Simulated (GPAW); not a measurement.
## Screening of a field by 1T-HfTe2 monolayer

Wanted: the out-of-plane polarisability of 1T-HfTe2 monolayer.

Method: GPAW, PAW setups; layer in a repeated cell with vacuum, relaxation of atoms and in-plane cell, in the first sound run; inputs show where later runs differ, in GPAW 26.7.0.

### Step 1. Set-up

The cell holds 3 atoms: 2 Te and 1 Hf. Its edges and angles: a = 3.970 Å, b = 3.970 Å, c = 21.793 Å, α = 90.0°, β = 90.0°, γ = 120.0°. Vacuum lies along c.

### Step 2. Relaxation

The atoms are relaxed first, since the surface dipole, and with it the work function, follows the positions of the outer layers.

The input, run.py:

```python
import json
import numpy as np
from ase import Atoms
from ase.filters import FrechetCellFilter
from ase.optimize import BFGS
from gpaw import GPAW, PW

slab = Atoms(
    ['Te', 'Hf', 'Te'],
    positions=[
        [1.98500, 1.14604, 9.00000],
        [0.00000, 0.00000, 10.89657],
        [-0.00000, 2.29208, 12.79315]],
    cell=[[3.97, 0.0, 0.0], [-1.985, 3.43812, 0.0], [0.0, 0.0, 21.7931]],
    pbc=[True, True, True])

slab.calc = GPAW(mode=PW(600), xc='PBE', kpts={'size': (9, 9, 1), 'gamma': True},
                 occupations={'name': 'fermi-dirac', 'width': 0.05}, nbands='160%',
                 convergence={'density': 1e-05}, maxiter=200,
                 symmetry={'tolerance': 1e-3}, txt='slab.txt')
result = {}
# The in-plane cell is free; stress needs a cell that repeats along all three vectors
path = []
opt = BFGS(FrechetCellFilter(slab, mask=[1, 1, 0, 0, 0, 1]), maxstep=0.2)
opt.attach(lambda: path.append((slab.get_potential_energy(), slab.positions.tolist(), slab.get_forces().tolist())))
result['relaxed'] = bool(opt.run(fmax=0.02, steps=45))
result['path'] = path
result['cell'] = slab.cell.tolist()
print('in-plane lattice', slab.cell.cellpar().round(4)[[0, 1, 5]])
energy = slab.get_potential_energy()
fermi = slab.calc.get_fermi_level()
v = slab.calc.get_electrostatic_potential().mean((0, 1)) - fermi
n = slab.calc.get_pseudo_density().mean((0, 1))
L = slab.cell[2, 2]
z = np.arange(len(v)) * L / len(v)
low, high = slab.positions[:, 2].min(), slab.positions[:, 2].max()
below, above = np.interp([low - 6.8, high + 6.8], z, v)
slopes = [np.interp(x, z, np.gradient(v, z)) for x in (low - 6.8, high + 6.8)]
eps = np.array([[slab.calc.get_eigenvalues(k, s) for k in range(len(slab.calc.get_ibz_k_points()))]
                for s in range(slab.calc.get_number_of_spins())]) - fermi
top, bottom = eps[eps < 0].max(), eps[eps > 0].min()
dipole = slab.get_dipole_moment()[2]
print(f'energy {energy:.4f} eV, Fermi level {fermi:.4f} eV, dipole {dipole:.5f} e A')
print(f'potential 6.8 A off the faces, from the Fermi level: lower {below:.4f} eV, upper {above:.4f} eV')
print(f'slope of the potential there: lower {slopes[0]:.5f}, upper {slopes[1]:.5f} eV/A')
print(f'nearest levels on the mesh: {top:.4f} and {bottom:.4f} eV')
print('magnetic moment', round(slab.get_magnetic_moment(), 3))
result.update(energy=energy, fermi=fermi, dipole=dipole, below=below, above=above, slopes=slopes, edges=[top, bottom],
              z=z.tolist(), v=v.tolist(), n=n.tolist(), positions=slab.positions.tolist(),
              forces=slab.get_forces(apply_constraint=False).tolist(), moments=slab.get_magnetic_moments().tolist())
json.dump(result, open('result.json', 'w'))
```

Started as:

```bash
OMP_NUM_THREADS=1 OPENBLAS_NUM_THREADS=1 python run.py
```

The log of the run:

```text
Step          Energy          fmax
BFGS:    0      -16.273485        1.023401
BFGS:    1      -16.309564        0.878296
BFGS:    2      -16.390864        0.269374
BFGS:    3      -16.393223        0.175747
BFGS:    4      -16.395198        0.133069
BFGS:    5      -16.402557        0.166342
BFGS:    6      -16.405449        0.100668
BFGS:    7      -16.406532        0.021993
BFGS:    8      -16.406586        0.001204
in-plane lattice [  3.9765   3.9765 120.    ]
energy -16.4035 eV, Fermi level -1.3456 eV, dipole -0.00014 e A
potential 6.8 A off the faces, from the Fermi level: lower 4.7746 eV, upper 4.7730 eV
slope of the potential there: lower 0.00044, upper 0.00025 eV/A
nearest levels on the mesh: -0.2086 and 0.0382 eV
magnetic moment 0.0
```

It took 5.7 min on 1 thread of Arm Neoverse V2, shared host; peak memory 0.4 GiB.

This step gave:

* dipole along the normal: -1.37e-4 e·Å
* levels nearest the Fermi level on the mesh: -0.2086, 0.03816 eV from the Fermi level

The electrostatic potential energy of an electron (without an applied field's), less the Fermi level, planar mean by z:

```csv
z (Å),"electrostatic potential energy of an electron (without an applied field's), less the Fermi level, planar mean (eV)"
0.0,4.77
0.5,4.77
1.0,4.77
1.5,4.77
2.0,4.77
2.5,4.77
3.0,4.77
3.5,4.78
4.0,4.78
4.5,4.78
5.0,4.78
5.5,4.77
6.0,4.77
6.5,4.75
7.0,4.65
7.5,4.25
8.0,2.62
8.5,-3.31
9.0,-14.4
9.5,-10.4
10.0,-4.32
10.5,-9.70
11.0,-14.0
11.5,-6.31
12.0,-5.48
12.5,-14.3
13.0,-10.2
13.5,0.00361
14.0,3.56
14.5,4.48
15.0,4.70
15.5,4.76
16.0,4.77
16.5,4.77
17.0,4.77
17.5,4.77
18.0,4.77
18.5,4.77
19.0,4.77
19.5,4.77
20.0,4.77
20.5,4.77
21.0,4.77
21.5,4.77
```

The pseudo valence density, planar mean oscillates, so the rows of the table below give means over windows of 1 Å about each position, cut where the curve ends. Its maxima inside the range that stand out by 2 % of the span (Å: e/Å³): 8.5: 0.236, 11.0: 0.751, 13.3: 0.236. Its minima: 9.1: 0.100, 12.7: 0.100.

The pseudo valence density, planar mean by z; means over each step:

z (Å), pseudo valence density, planar mean (e/Å³) and a bar:
```
        5      0.000 
        6      0.000 
        7      0.008 
        8      0.104 #####
        9      0.180 #########
       10      0.327 ################
       11      0.604 ##############################
       12      0.281 ##############
       13      0.177 #########
       14      0.067 ###
       15      0.004 
       16      0.000 
       17      0.000
```

The relaxation lowered the energy of the cell by 0.136 eV (energies extrapolated to zero smearing; the optimiser's log prints free energies). The largest force left on a free atom is 6.5e-5 eV/Å.

### Step 3. Plane waves, PBE

With the geometry fixed, the planar mean of the potential gives the vacuum level on each side.

This step: GPAW, PAW setups; slab in vacuum (GPAW 26.7.0).

The cell differs from the one that the last finished run ended in (c 21.793 → 21.537 Å).

run.py, as its differences from that of step 2:

```diff
@@ -3,4 +3,2 @@
 from ase import Atoms
-from ase.filters import FrechetCellFilter
-from ase.optimize import BFGS
 from gpaw import GPAW, PW
@@ -10,21 +8,14 @@
     positions=[
-        [1.98500, 1.14604, 9.00000],
-        [0.00000, 0.00000, 10.89657],
-        [-0.00000, 2.29208, 12.79315]],
-    cell=[[3.97, 0.0, 0.0], [-1.985, 3.43812, 0.0], [0.0, 0.0, 21.7931]],
-    pbc=[True, True, True])
+        [1.98823, 1.14790, 9.00000],
+        [-0.00000, 0.00000, 10.76837],
+        [-0.00000, 2.29581, 12.53675]],
+    cell=[[3.97645, 0.0, 0.0], [-1.98823, 3.44371, 0.0], [0.0, 0.0, 21.5368]],
+    pbc=[True, True, False])
 
-slab.calc = GPAW(mode=PW(600), xc='PBE', kpts={'size': (9, 9, 1), 'gamma': True},
+slab.calc = GPAW(mode=PW(400), xc='PBE', kpts={'size': (9, 9, 1), 'gamma': True},
                  occupations={'name': 'fermi-dirac', 'width': 0.05}, nbands='160%',
                  convergence={'density': 1e-05}, maxiter=200,
+                 poissonsolver={'dipolelayer': 'xy'},
                  symmetry={'tolerance': 1e-3}, txt='slab.txt')
 result = {}
-# The in-plane cell is free; stress needs a cell that repeats along all three vectors
-path = []
-opt = BFGS(FrechetCellFilter(slab, mask=[1, 1, 0, 0, 0, 1]), maxstep=0.2)
-opt.attach(lambda: path.append((slab.get_potential_energy(), slab.positions.tolist(), slab.get_forces().tolist())))
-result['relaxed'] = bool(opt.run(fmax=0.02, steps=45))
-result['path'] = path
-result['cell'] = slab.cell.tolist()
-print('in-plane lattice', slab.cell.cellpar().round(4)[[0, 1, 5]])
 energy = slab.get_potential_energy()
```

The log of the run:

```text
energy -16.3789 eV, Fermi level -1.3042 eV, dipole -0.00135 e A
potential 6.8 A off the faces, from the Fermi level: lower 4.7692 eV, upper 4.7777 eV
slope of the potential there: lower 0.00009, upper -0.00009 eV/A
nearest levels on the mesh: -0.2082 and 0.0381 eV
magnetic moment 0.0
```

The job ended after 23 s (1 thread; peak memory 0.21 GiB).

This step gave:

```
dipole along the normal                    : -0.001346 e·Å
levels nearest the Fermi level on the mesh : -0.2082, 0.03814 eV from the Fermi level
upper work function                        : 4.778 eV
lower work function                        : 4.769 eV
```

Electrostatic potential energy of an electron (without an applied field's), less the Fermi level, planar mean against z:

| z (Å) | electrostatic potential energy of an electron (without an applied field's), less the Fermi level, planar mean (eV) |
| --- | --- |
| 0 | 4.77 |
| 1 | 4.77 |
| 2 | 4.77 |
| 3 | 4.77 |
| 4 | 4.77 |
| 5 | 4.77 |
| 6 | 4.76 |
| 7 | 4.59 |
| 8 | 1.69 |
| 9 | -15.4 |
| 10 | -4.70 |
| 11 | -12.5 |
| 12 | -7.28 |
| 13 | -6.96 |
| 14 | 3.94 |
| 15 | 4.73 |
| 16 | 4.78 |
| 17 | 4.78 |
| 18 | 4.78 |
| 19 | 4.78 |
| 20 | 4.78 |
| 21 | 4.78 |

The pseudo valence density, planar mean oscillates, so the rows of the table below give means over windows of 1 Å about each position, cut where the curve ends. Its maxima inside the range that stand out by 2 % of the span (Å: e/Å³): 8.4: 0.233, 10.8: 0.772, 13.1: 0.233. Its minima: 9.0: 0.103, 12.5: 0.103.

Table of pseudo valence density, planar mean by z; means over each step:

z (Å), pseudo valence density, planar mean (e/Å³) and a bar:
```
        5      0.000 
        6      0.001 
        7      0.012 #
        8      0.129 #######
        9      0.186 ##########
       10      0.366 ###################
       11      0.572 ##############################
       12      0.258 ##############
       13      0.178 #########
       14      0.050 ###
       15      0.003 
       16      0.000 
       17      0.000
```

The potential is flat to 8.5e-5 eV/Å where it is read, so the vacuum is wide enough.

### Step 4. In a field

A uniform field along the normal polarises the slab; the atoms stay fixed, so this is the electronic response alone.

run.py, as its differences from that of step 3:

```diff
@@ -4,2 +4,3 @@
 from gpaw import GPAW, PW
+from gpaw.external import ConstantElectricField
 
@@ -18,2 +19,3 @@
                  poissonsolver={'dipolelayer': 'xy'},
+                 external=ConstantElectricField(-0.2, [0, 0, 1]),
                  symmetry={'tolerance': 1e-3}, txt='slab.txt')
```

The log of the run:

```text
energy -16.3881 eV, Fermi level -1.3063 eV, dipole -0.09147 e A
potential 6.8 A off the faces, from the Fermi level: lower 4.1723 eV, upper 5.3809 eV
slope of the potential there: lower 0.00009, upper -0.00008 eV/A
nearest levels on the mesh: -0.2083 and 0.0381 eV
magnetic moment 0.0
```

Wall time 82 s (1 thread); peak memory 0.31 GiB.

This step gave:

- dipole along the normal: -0.09147 e·Å
- levels nearest the Fermi level on the mesh: -0.2083, 0.03815 eV from the Fermi level
- potential below the slab, the applied field's own ramp left out: 4.172 eV from the Fermi level
- potential above the slab, the applied field's own ramp left out: 5.381 eV from the Fermi level

Table of electrostatic potential energy of an electron (without an applied field's), less the Fermi level, planar mean by z:

```csv
z (Å),"electrostatic potential energy of an electron (without an applied field's), less the Fermi level, planar mean (eV)"
0,4.78
1,4.17
2,4.17
3,4.17
4,4.17
5,4.17
6,4.16
7,4.01
8,1.18
9,-15.7
10,-4.84
11,-12.5
12,-7.04
13,-6.54
14,4.50
15,5.33
16,5.38
17,5.38
18,5.38
19,5.38
20,5.38
21,5.38
```

The dipole is now -0.0915 e Å, against -0.0013 in the run without a field.

### Step 5. In a field

run.py, as its differences from that of step 4:

```diff
@@ -19,3 +19,3 @@
                  poissonsolver={'dipolelayer': 'xy'},
-                 external=ConstantElectricField(-0.2, [0, 0, 1]),
+                 external=ConstantElectricField(-0.1, [0, 0, 1]),
                  symmetry={'tolerance': 1e-3}, txt='slab.txt')
```

The log of the run:

```text
energy -16.3812 eV, Fermi level -1.3047 eV, dipole -0.04572 e A
potential 6.8 A off the faces, from the Fermi level: lower 4.4721 eV, upper 5.0763 eV
slope of the potential there: lower 0.00009, upper -0.00008 eV/A
nearest levels on the mesh: -0.2083 and 0.0381 eV
magnetic moment 0.0
```

Run time: 83 s. Hardware: 1 thread; peak memory 0.31 GiB.

Numbers from this step:

| Quantity | Value |
| --- | --- |
| dipole along the normal | -0.04572 e·Å |
| levels nearest the Fermi level on the mesh | -0.2083, 0.03813 eV from the Fermi level |
| potential below the slab, the applied field's own ramp left out | 4.472 eV from the Fermi level |
| potential above the slab, the applied field's own ramp left out | 5.076 eV from the Fermi level |

Electrostatic potential energy of an electron (without an applied field's), less the Fermi level, planar mean against z:

| z (Å) | electrostatic potential energy of an electron (without an applied field's), less the Fermi level, planar mean (eV) |
| --- | --- |
| 0 | 4.77 |
| 1 | 4.47 |
| 2 | 4.47 |
| 3 | 4.47 |
| 4 | 4.47 |
| 5 | 4.47 |
| 6 | 4.46 |
| 7 | 4.30 |
| 8 | 1.44 |
| 9 | -15.5 |
| 10 | -4.77 |
| 11 | -12.5 |
| 12 | -7.16 |
| 13 | -6.75 |
| 14 | 4.22 |
| 15 | 5.02 |
| 16 | 5.07 |
| 17 | 5.08 |
| 18 | 5.08 |
| 19 | 5.08 |
| 20 | 5.08 |
| 21 | 5.08 |

The dipole is now -0.0457 e Å, against -0.0013 in the run without a field.

### Step 6. In a field

run.py, as its differences from that of step 5:

```diff
@@ -19,3 +19,3 @@
                  poissonsolver={'dipolelayer': 'xy'},
-                 external=ConstantElectricField(-0.1, [0, 0, 1]),
+                 external=ConstantElectricField(-0.05, [0, 0, 1]),
                  symmetry={'tolerance': 1e-3}, txt='slab.txt')
```

The log of the run:

```text
energy -16.3795 eV, Fermi level -1.3043 eV, dipole -0.02286 e A
potential 6.8 A off the faces, from the Fermi level: lower 4.6226 eV, upper 4.9247 eV
slope of the potential there: lower 0.00009, upper -0.00008 eV/A
nearest levels on the mesh: -0.2082 and 0.0381 eV
magnetic moment 0.0
```

Elapsed: 78 s, on 1 thread; peak memory 0.31 GiB.

The electrostatic potential energy of an electron (without an applied field's), less the Fermi level, planar mean by z:

```csv
z (Å),"electrostatic potential energy of an electron (without an applied field's), less the Fermi level, planar mean (eV)"
0,4.77
1,4.62
2,4.62
3,4.62
4,4.62
5,4.62
6,4.61
7,4.45
8,1.57
9,-15.4
10,-4.73
11,-12.5
12,-7.22
13,-6.86
14,4.08
15,4.87
16,4.92
17,4.92
18,4.92
19,4.92
20,4.92
21,4.92
```

### Step 7. Field on

run.py, as its differences from that of step 6:

```diff
@@ -19,3 +19,3 @@
                  poissonsolver={'dipolelayer': 'xy'},
-                 external=ConstantElectricField(-0.05, [0, 0, 1]),
+                 external=ConstantElectricField(0.05, [0, 0, 1]),
                  symmetry={'tolerance': 1e-3}, txt='slab.txt')
```

The log of the run:

```text
energy -16.3795 eV, Fermi level -1.3043 eV, dipole 0.02286 e A
potential 6.8 A off the faces, from the Fermi level: lower 4.9247 eV, upper 4.6226 eV
slope of the potential there: lower 0.00008, upper -0.00009 eV/A
nearest levels on the mesh: -0.2082 and 0.0381 eV
magnetic moment 0.0
```

Elapsed: 78 s, on 1 thread; peak memory 0.31 GiB.

Electrostatic potential energy of an electron (without an applied field's), less the Fermi level, planar mean against z:

z (Å), electrostatic potential energy of an electron (without an applied field's), less the Fermi level, planar mean (eV) and a bar from the least value:
```
        0        4.8 ##############################
        1        4.9 ##############################
        2        4.9 ##############################
        3        4.9 ##############################
        4        4.9 ##############################
        5        4.9 ##############################
        6        4.9 ##############################
        7        4.7 ##############################
        8        1.8 #########################
        9      -15.3 
       10       -4.7 ################
       11      -12.5 ####
       12       -7.3 ############
       13       -7.1 ############
       14        3.8 ############################
       15        4.6 #############################
       16        4.6 ##############################
       17        4.6 ##############################
       18        4.6 ##############################
       19        4.6 ##############################
       20        4.6 ##############################
       21        4.6 ##############################
```

### Step 8. Field on

run.py, as its differences from that of step 7:

```diff
@@ -19,3 +19,3 @@
                  poissonsolver={'dipolelayer': 'xy'},
-                 external=ConstantElectricField(0.05, [0, 0, 1]),
+                 external=ConstantElectricField(0.1, [0, 0, 1]),
                  symmetry={'tolerance': 1e-3}, txt='slab.txt')
```

The log of the run:

```text
energy -16.3812 eV, Fermi level -1.3047 eV, dipole 0.04572 e A
potential 6.8 A off the faces, from the Fermi level: lower 5.0763 eV, upper 4.4721 eV
slope of the potential there: lower 0.00008, upper -0.00009 eV/A
nearest levels on the mesh: -0.2083 and 0.0381 eV
magnetic moment 0.0
```

Run time: 82 s. Hardware: 1 thread; peak memory 0.31 GiB.

The dipole is now 0.0457 e Å, against -0.0013 in the run without a field.

### Step 9. In a field

run.py, as its differences from that of step 8:

```diff
@@ -19,3 +19,3 @@
                  poissonsolver={'dipolelayer': 'xy'},
-                 external=ConstantElectricField(0.1, [0, 0, 1]),
+                 external=ConstantElectricField(0.2, [0, 0, 1]),
                  symmetry={'tolerance': 1e-3}, txt='slab.txt')
```

The log of the run:

```text
energy -16.3881 eV, Fermi level -1.3063 eV, dipole 0.09146 e A
potential 6.8 A off the faces, from the Fermi level: lower 5.3809 eV, upper 4.1723 eV
slope of the potential there: lower 0.00008, upper -0.00009 eV/A
nearest levels on the mesh: -0.2083 and 0.0381 eV
magnetic moment 0.0
```

Wall time 82 s (1 thread); peak memory 0.31 GiB.

(Continued in part 2 of 2.)

[Logs are printed without paths, hosts, clocks, repeated set-up lines and the standing remarks that a program may print on its own settings, such as how far it seeks lower states.]

[Hosts, paths, dates, database ids (printed as entryN), source tags and the programs' standing remarks are cut or masked in the printed files.]
